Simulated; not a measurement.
# Changed inputs in constrained RPA: MoCl2 (1T sheet)

What does U in MoCl2 (1T sheet) depend on besides the window?

Method: constrained RPA on PBE, plane waves, PAW.

**1. Starting point**

The cell holds 3 atoms: 1 Mo and 2 Cl. Its edges and angles: a = 3.178 Å, b = 3.178 Å, c = 30.112 Å, α = 90.0°, β = 90.0°, γ = 120.0°. Vacuum lies along c.

As a file:

```cif
data_structure
_symmetry_space_group_name_H-M 'P 1'
_symmetry_Int_Tables_number 1
_cell_length_a 3.1784
_cell_length_b 3.1784
_cell_length_c 30.1118
_cell_angle_alpha 90.000
_cell_angle_beta 90.000
_cell_angle_gamma 120.000
_cell_volume 263.44
loop_
_atom_site_label
_atom_site_type_symbol
_atom_site_fract_x
_atom_site_fract_y
_atom_site_fract_z
_atom_site_occupancy
Mo1 Mo 0.00000 0.00000 0.31808 1
Cl2 Cl 0.33333 0.66667 0.37405 1
Cl3 Cl 0.66667 0.33333 0.26211 1
```

The structure was relaxed with PBE. The structure was generated from a model, not taken from a measurement. The runs that relaxed it are not among those shown. The program's search for lower electronic states was switched off, so nothing shows that the state found is the lowest. The default PAW set here is soft_2. Its files were made with PBE. The Coulomb interaction is cut off across the vacuum.

**2. Base: Mo t2g, bands v2 to c1, 6×6×1 mesh, medium accuracy**

Constrained RPA screens the interaction with every transition except those inside the target bands, which a later many-body model would treat itself.

Contents of input.yaml:

```yaml
crystal:
  lattice:
    - [0.0, 2.24745754, 2.24745754]
    - [2.24745754, -2.24745754, 0.0]
    - [17.38503569, 17.38503569, -17.38503569]
  atoms:
    - { symbol: Mo, position: [0.0, 0.0, 0.3180797022] }
    - { symbol: Cl, position: [0.3333333333, 0.6666666667, 0.3740515091] }
    - { symbol: Cl, position: [0.6666666667, 0.3333333333, 0.2621078953] }
  periodic: [true, true, false]
kpoints:
  mp_grid: { grid: [12, 12, 1] }
hamiltonian:
  xc: pbe
scf:
  occupations: { method: gaussian, width: 0.08 }
  n_extra_bands: 19
  max_iter: 150
  lower_state_search: "off"
output:
  crpa:
    kmesh: [6, 6, 1]
    target_bands: [v2, c1]
    projections: [{ species: Mo, l: d, shell: 4, orbitals: [dxz, dyz, dxy] }]
  local_orbitals:
    kmesh: [12, 12, 1]
    orbitals: [{ species: Mo, l: d, shell: 4, orbitals: [dxz, dyz, dxy] }]
    window: { bands: [v2, c1] }
    seedname: lo
```

Run with:

```
$ dft run input.yaml --threads 8 --pin off --max-ram 14745MiB --backend cpu --events-out ev --progress --plain --runs-dir out
```

Numbers of over 12 decimals in the logs are rounded to 6 here.

Output:

```text
scf.n_extra_bands = 19 over 14 filled bands (N_el = 28.0): the run solves 33 bands
Engine: dft, aarch64-unknown-linux-gnu
Pseudopotentials: kind: paw
Pseudopotential: Mo, paw, valence charge 14, recommended cutoff 420 eV (normal), Mo.paw
Pseudopotential: Cl, paw, valence charge 7, recommended cutoff 420 eV (normal), Cl.paw
Functional definition: PBE
  parameter kappa = 0.804
  parameter beta = 0.066725
  exchange = pbe_x(kappa = kappa, mu = beta*pi^2/3)
  correlation = pbe_c(beta = beta)
Crystal: 3 atoms, lattice volume = 263.439 Å³
Basis set: ecut = 420 eV, 5213 PW (Γ)
Bands: 33, of which v1, the nominal top of the filled ones, is band 14 counted from 1 (13 counted from 0)
Symmetry: 12 space group operations
Space group: P-3m1 (ITA 164), of the structure as read, at distance tolerance 6.4e-5 Å
k-points: 19 of 144
Non-local potential: Mo, projectors of the file, l = 0: 3, l = 1: 2, l = 2: 2, l = 3: 1
Non-local potential: Cl, projectors of the file, l = 0: 2, l = 1: 2, l = 2: 2
PAW form: soft (Blöchl's): semilocal exchange-correlation on the pseudo side does not see the compensation charge
PAW one-centre angular grid: Mo, 590 points (default); XC on 64 Gauss nodes
PAW one-centre angular grid: Cl, 110 points (default); XC on 64 Gauss nodes
Initial density: superposition of atomic densities (neutral atoms: chi_scale 0, normalization atom), corrected by the library's trained network
Initial wavefunctions: pseudopotential atomic-orbital guess
Functional: x = pbe(κ = 0.804, μ = 0.219515), c = pbe(β = 0.066725)
SCF iter   1: F=—  HF=-7116.446412 eV  |F-HF|=—  |Δ(HF+E_count)|=         —  Δρ=2.91e-3  dr2=6.69e-2  ethr=1.77e-3  ⟨swp⟩=11.8  Hψ=5238  notcnv=0  defer=147
preconditioner: auto → LDOS  [metal: Δε(μ)=0.006 eV  Ē_g=14.715 eV  σ=0.080 eV  W_gap=0.04  n_scr=16 (ndim 8)  ℏωp=10.2 eV  f_vac=0.762  D(μ)=2.28/eV (n_scr^D=12)  β→1.0]
SCF iter   2: F=—  HF=-7116.436769 eV  |F-HF|=—  |Δ(HF+E_count)|=   9.64e-3  Δρ=1.65e-3  dr2=4.86e-3  ethr=2.39e-4  ⟨swp⟩=3.5  Hψ=1173  notcnv=0  defer=246
SCF iter   3: F=—  HF=-7116.436286 eV  |F-HF|=—  |Δ(HF+E_count)|=   4.84e-4  Δρ=7.50e-4  dr2=2.04e-3  ethr=1.74e-5  ⟨swp⟩=3.2  Hψ=920  notcnv=0  defer=246
SCF iter   4: F=—  HF=-7116.435818 eV  |F-HF|=—  |Δ(HF+E_count)|=   4.67e-4  Δρ=2.84e-4  dr2=2.56e-4  ethr=7.30e-6  ⟨swp⟩=2.3  Hψ=611  notcnv=0  defer=246
SCF iter   5: F=—  HF=-7116.435775 eV  |F-HF|=—  |Δ(HF+E_count)|=   4.34e-5  Δρ=4.52e-5  dr2=1.66e-5  ethr=9.13e-7  ⟨swp⟩=2.4  Hψ=692  notcnv=0  defer=246
SCF iter   6: F=—  HF=-7116.435773 eV  |F-HF|=—  |Δ(HF+E_count)|=   1.97e-6  Δρ=1.11e-5  dr2=5.04e-7  ethr=5.91e-8  ⟨swp⟩=3.3  Hψ=859  notcnv=0  defer=246
SCF iter   7: F=-7116.435774 eV  HF=-7116.435774 eV  |F-HF|=1.37e-8  |Δ(HF+E_count)|=   6.24e-7  Δρ=2.68e-6  dr2=1.21e-8  ethr=3.57e-10  ⟨swp⟩=20.3  Hψ=5792  notcnv=0
SCF 1 converged in 7 iterations: F = -7116.435774 eV  dr2 = 1.21e-8
[...]
NSCF: frozen V_eff on 22 k-points
NSCF: frozen V_eff on 7 k-points
[...]
cRPA screening: q 1/36
cRPA screening: q 2/36
cRPA screening: q 8/36 (q-point 3)
cRPA screening: q 14/36 (q-point 4)
cRPA screening: q 17/36 (q-point 8)
cRPA screening: q 23/36 (q-point 9)
cRPA screening: q 35/36 (q-point 15)
SCF converged after 7 iterations
Free energy (F): -7116.435774 eV
Harris-Foulkes:  -7116.435774 eV  (|F-HF|=1.37e-8)
Internal energy: -7116.427642 eV  (E = F + TS)
E sigma→0 (E₀):  -7116.431708 eV
Entropy (-TS):   -0.008131 eV (-2.710 meV/atom)
Fermi energy:    -3.938917 eV
--- Per-component energies (eV) ---
  E_band       = -597.651907
  E_kinetic    = 765.021648
  E_local      = -50444.041964  (includes V_loc(G=0)·N_el)
  E_nonlocal   = 201.473590
  E_hartree    = 24745.075401
  E_xc         = -397.072762
  E_vxc        = -472.333953  (∫ρ·V_xc dr)
  E_paw        = -4520.156378  (= ΣΔE_a)
  E_vpaw       = -137.926657  (= ΣTr[D̂ρ^β])
  E_aug_tail   = 0.000224  (compensation charges beyond the density's cutoff)
  E_ewald      = 22533.272598
  E_smearing   = -0.008131  (= −TS)
  E_closure    = -0.000000  (closes the sum)
  Σ components = -7116.435774   (vs F -7116.435774, Δ=0.00e0)
--- Band table (eV; the first three rows and the last of 19) ---
  k-point 0: bands = [... 10 lower, -7.4531, -7.4531, -6.1678, -4.9796, -4.9796, -3.0671, -3.0671, -1.0515, ... 15 higher]
  k-point 1: bands = [... 10 lower, -7.9578, -7.5995, -6.0565, -5.0080, -4.8229, -3.1631, -3.0332, -0.8050, ... 15 higher]
  k-point 2: bands = [... 10 lower, -8.9089, -7.8965, -5.9947, -4.9871, -4.4513, -3.1976, -2.9301, -0.2461, ... 15 higher]
  k-point 18: bands = [... 10 lower, -9.9830, -9.9830, -4.5268, -4.5268, -3.5370, -2.2134, -2.2134, 1.7029, ... 15 higher]
  the weakly bound empty levels are not read free of the cell's end (no_gap_told)
--- cRPA (band scheme, projected local orbitals): target bands 13..15 (1-based), 3 Wannier function(s), 6×6×1 mesh, 30 bands' worth read of 35 solved, ecut_chi 136.0 eV, v(q+G=0) probe_charge, pair densities all_electron ---
  χ-basis size per q: N_G = 855..981
  window electrons = 4.0000, filled by tetrahedron_uncorrected; constrained ε̄⁻¹(q = 0, 0) head = 0.653723; min gauge Gram eig = 0.4766
  Kanamori averages over each shell's own Wannier functions (sites counted from 0, functions from 1):
    Site 0, 4D, 3 of 5 d orbitals (Wannier functions 1, 2, 3; wannier90's mr 2, 3, 5):
      screened: U = 3.0209 eV, U' = 2.4645 eV, J = 0.2540 eV
      screened, to within: U = 6.9e-3 eV, U' = 6.9e-3 eV, J = 4.9e-4 eV
      bare: V = 10.6074 eV, V' = 9.7932 eV, J = 0.3787 eV
  Hermiticity witness max|P − P†| over intra, direct and exchange elements: 4.44e-15 eV (screened), 2.63e-17 eV (bare)
  Reality witness max|Im| over intra, direct and exchange elements: 7.83e-17 eV (screened), 4.92e-17 eV (bare)
```

The job ended after 30 s (8 threads of Arm Neoverse V2, shared host; peak memory 2.3 GiB).

This step gave:

| Item | Value |
| --- | --- |
| U | 3.021 eV |
| U prime (inter-orbital) | 2.464 eV |
| J | 0.2540 eV |
| bare V | 10.61 eV |
| bare J | 0.3787 eV |
| stated bound on U | 0.006850 eV |
| U over bare V | 0.2848 |
| electrons in the window | 4.000 |
| head of the constrained inverse dielectric matrix | 0.6537 |
| least eigenvalue of the projection's overlap | 0.4766 |
| target functions | 3 |
| bands in the sums | 30 |
| r.m.s. miss of the model bands | 0.002433 eV |
| width of the target bands | 4.144 eV |
| weight of the projected orbitals in the window | 0.8317 |

On the Mo t2g shell, screening brings the on-site interaction from 10.6 eV down to U = 3.02 eV.

**3. Changed: 9×9×1 mesh**

Edit input.yaml of step 2 so:

```diff
@@ -21,9 +21,4 @@
   crpa:
-    kmesh: [6, 6, 1]
+    kmesh: [9, 9, 1]
     target_bands: [v2, c1]
     projections: [{ species: Mo, l: d, shell: 4, orbitals: [dxz, dyz, dxy] }]
-  local_orbitals:
-    kmesh: [12, 12, 1]
-    orbitals: [{ species: Mo, l: d, shell: 4, orbitals: [dxz, dyz, dxy] }]
-    window: { bands: [v2, c1] }
-    seedname: lo
```

Output:

```text
[...]
Crystal: 3 atoms, lattice volume = 263.439 Å³
Basis set: ecut = 420 eV, 5213 PW (Γ)
Bands: 33, of which v1, the nominal top of the filled ones, is band 14 counted from 1 (13 counted from 0)
Symmetry: 12 space group operations
[...]
k-points: 19 of 144
[...]
SCF iter   1: F=—  HF=-7116.446412 eV  |F-HF|=—  |Δ(HF+E_count)|=         —  Δρ=2.91e-3  dr2=6.69e-2  ethr=1.77e-3  ⟨swp⟩=11.8  Hψ=5238  notcnv=0  defer=147
[...]
SCF iter   7: F=-7116.435774 eV  HF=-7116.435774 eV  |F-HF|=1.37e-8  |Δ(HF+E_count)|=   6.24e-7  Δρ=2.68e-6  dr2=1.21e-8  ethr=3.57e-10  ⟨swp⟩=20.3  Hψ=5792  notcnv=0
SCF 1 converged in 7 iterations: F = -7116.435774 eV  dr2 = 1.21e-8
[...]
NSCF: frozen V_eff on 12 k-points
[...]
cRPA screening: q 1/81
cRPA screening: q 2/81
cRPA screening: q 8/81 (q-point 3)
cRPA screening: q 14/81 (q-point 4)
cRPA screening: q 20/81 (q-point 5)
[...]
Internal energy: -7116.427642 eV  (E = F + TS)
E sigma→0 (E₀):  -7116.431708 eV
Entropy (-TS):   -0.008131 eV (-2.710 meV/atom)
Fermi energy:    -3.938917 eV
[...]
--- Band table (eV; the first three rows and the last of 19) ---
  k-point 0: bands = [... 10 lower, -7.4531, -7.4531, -6.1678, -4.9796, -4.9796, -3.0671, -3.0671, -1.0515, ... 15 higher]
  k-point 1: bands = [... 10 lower, -7.9578, -7.5995, -6.0565, -5.0080, -4.8229, -3.1631, -3.0332, -0.8050, ... 15 higher]
  k-point 2: bands = [... 10 lower, -8.9089, -7.8965, -5.9947, -4.9871, -4.4513, -3.1976, -2.9301, -0.2461, ... 15 higher]
  k-point 18: bands = [... 10 lower, -9.9830, -9.9830, -4.5268, -4.5268, -3.5370, -2.2134, -2.2134, 1.7029, ... 15 higher]
  the weakly bound empty levels are not read free of the cell's end (no_gap_told)
[...]
χ-basis size per q: N_G = 855..981
[...]
Site 0, 4D, 3 of 5 d orbitals (Wannier functions 1, 2, 3; wannier90's mr 2, 3, 5):
      screened: U = 3.1135 eV, U' = 2.5451 eV, J = 0.2599 eV
      screened, to within: U = 7.6e-3 eV, U' = 7.6e-3 eV, J = 5.1e-4 eV
      bare: V = 10.7005 eV, V' = 9.8745 eV, J = 0.3843 eV
[...]
[key lines of the parts left out:]
SCF converged after 7 iterations
Free energy (F): -7116.435774 eV
```

Wall time 79 s (8 threads); peak memory 2.4 GiB.

Numbers from this step:

```yaml
u: 3.113 eV
u_prime_inter_orbital: 2.545 eV
j: 0.2599 eV
bare_v: 10.70 eV
bare_j: 0.3843 eV
stated_bound_on_u: 0.007572 eV
u_over_bare_v: 0.2910
electrons_in_the_window: 4
head_of_the_constrained_inverse_dielectric_matrix: 0.6854
least_eigenvalue_of_the_projection_s_overlap: 0.2975
target_functions: 3
bands_in_the_sums: 30
width_of_the_target_bands: 4.144 eV
weight_of_the_projected_orbitals_in_the_window: 0.8317
```

On the Mo t2g shell, screening brings the on-site interaction from 10.7 eV down to U = 3.11 eV.

**4. Changed: 3×3×1 mesh**

Edit input.yaml of step 3 so:

```diff
@@ -21,3 +21,3 @@
   crpa:
-    kmesh: [9, 9, 1]
+    kmesh: [3, 3, 1]
     target_bands: [v2, c1]
```

Output:

```text
[...]
Crystal: 3 atoms, lattice volume = 263.439 Å³
Basis set: ecut = 420 eV, 5213 PW (Γ)
Bands: 33, of which v1, the nominal top of the filled ones, is band 14 counted from 1 (13 counted from 0)
Symmetry: 12 space group operations
[...]
k-points: 19 of 144
[...]
the weakly bound empty levels are not read free of the cell's end (no_gap_told)
[...]
χ-basis size per q: N_G = 855..981
[...]
Site 0, 4D, 3 of 5 d orbitals (Wannier functions 1, 2, 3; wannier90's mr 2, 3, 5):
      screened: U = 3.8341 eV, U' = 3.1719 eV, J = 0.3038 eV
      screened, to within: U = 1.1e-2 eV, U' = 1.1e-2 eV, J = 6.9e-4 eV
      bare: V = 11.9023 eV, V' = 10.9713 eV, J = 0.4353 eV
[...]
[key lines of the parts left out:]
SCF converged after 7 iterations
Free energy (F): -7116.435774 eV
Fermi energy:    -3.938917 eV
```

Wall time 10 s (8 threads); peak memory 2.2 GiB.

This step gave:

- U: 3.834 eV
- U prime (inter-orbital): 3.172 eV
- J: 0.3038 eV
- bare V: 11.90 eV
- bare J: 0.4353 eV
- stated bound on U: 0.01076 eV
- U over bare V: 0.3221
- electrons in the window: 4.000
- head of the constrained inverse dielectric matrix: 0.6409
- least eigenvalue of the projection's overlap: 0.7431
- target functions: 3
- bands in the sums: 30
- width of the target bands: 4.144 eV
- weight of the projected orbitals in the window: 0.8317

On the Mo t2g shell, screening brings the on-site interaction from 11.9 eV down to U = 3.83 eV.

**5. Changed: sums over states**

Edit input.yaml of step 4 so:

```diff
@@ -21,4 +21,7 @@
   crpa:
-    kmesh: [3, 3, 1]
+    kmesh: [6, 6, 1]
     target_bands: [v2, c1]
     projections: [{ species: Mo, l: d, shell: 4, orbitals: [dxz, dyz, dxy] }]
+    accuracy: sum_over_states
+    n_empty_bands: 56
+    ecut_chi: 70
```

Output:

```text
[...]
Crystal: 3 atoms, lattice volume = 263.439 Å³
Basis set: ecut = 420 eV, 5213 PW (Γ)
Bands: 33, of which v1, the nominal top of the filled ones, is band 14 counted from 1 (13 counted from 0)
Symmetry: 12 space group operations
[...]
k-points: 19 of 144
[...]
χ-basis size per q: N_G = 328..362
[...]
U and J over all bands: no bound (output.crpa.accuracy: sum_over_states); those below are of the sums over the bands read on the sphere of ecut_chi, with what the atoms add
[...]
Site 0, 4D, 3 of 5 d orbitals (Wannier functions 1, 2, 3; wannier90's mr 2, 3, 5):
      screened: U = 3.0969 eV, U' = 2.4655 eV, J = 0.2798 eV
      bare: V = 10.6074 eV, V' = 9.7932 eV, J = 0.3787 eV
[...]
[key lines of the parts left out:]
SCF converged after 7 iterations
Free energy (F): -7116.435774 eV
Fermi energy:    -3.938917 eV
```

The job ended after 5.9 s (8 threads; peak memory 0.88 GiB; 40 s of CPU time).

This variant gives U = 3.10 eV against 3.02 eV. It is a finite sum over empty states with no bound on its error and stays out of the table below.

**6. Changed: accuracy high**

Edit input.yaml of step 5 so:

```diff
@@ -24,4 +24,2 @@
     projections: [{ species: Mo, l: d, shell: 4, orbitals: [dxz, dyz, dxy] }]
-    accuracy: sum_over_states
-    n_empty_bands: 56
-    ecut_chi: 70
+    accuracy: high
```

Output:

```text
[...]
Crystal: 3 atoms, lattice volume = 263.439 Å³
Basis set: ecut = 420 eV, 5213 PW (Γ)
Bands: 33, of which v1, the nominal top of the filled ones, is band 14 counted from 1 (13 counted from 0)
Symmetry: 12 space group operations
[...]
k-points: 19 of 144
[...]
the weakly bound empty levels are not read free of the cell's end (no_gap_told)
[...]
χ-basis size per q: N_G = 855..981
[...]
Site 0, 4D, 3 of 5 d orbitals (Wannier functions 1, 2, 3; wannier90's mr 2, 3, 5):
      screened: U = 3.0217 eV, U' = 2.4650 eV, J = 0.2541 eV
      screened, to within: U = 8.0e-4 eV, U' = 8.0e-4 eV, J = 3.9e-5 eV
      bare: V = 10.6074 eV, V' = 9.7932 eV, J = 0.3787 eV
[...]
[key lines of the parts left out:]
SCF converged after 7 iterations
Free energy (F): -7116.435774 eV
Fermi energy:    -3.938917 eV
```

Run time: 42 s. Hardware: 8 threads; peak memory 2.3 GiB.

This step gave:

```
U                                                 : 3.022 eV
U prime (inter-orbital)                           : 2.465 eV
J                                                 : 0.2541 eV
bare V                                            : 10.61 eV
bare J                                            : 0.3787 eV
stated bound on U                                 : 7.95e-4 eV
U over bare V                                     : 0.2849
electrons in the window                           : 4.000
head of the constrained inverse dielectric matrix : 0.6537
least eigenvalue of the projection's overlap      : 0.4766
target functions                                  : 3
bands in the sums                                 : 30
width of the target bands                         : 4.144 eV
weight of the projected orbitals in the window    : 0.8317
```

On the Mo t2g shell, screening brings the on-site interaction from 10.6 eV down to U = 3.02 eV.

(Continued in part 2 of 2.)

[Paths, hosts, dates, memory and timing lines, banners, echoed tables and standing remarks are left out of the program output.]

[Logs are printed without paths, hosts, clocks, repeated set-up lines and the standing remarks that a program may print on its own settings, such as how far it seeks lower states.]

[Runs of the session that timed out or met a known fault of the program may be left out.]

[Hosts, paths, dates, database ids (printed as entryN), source tags and the programs' standing remarks are cut or masked in the printed files.]
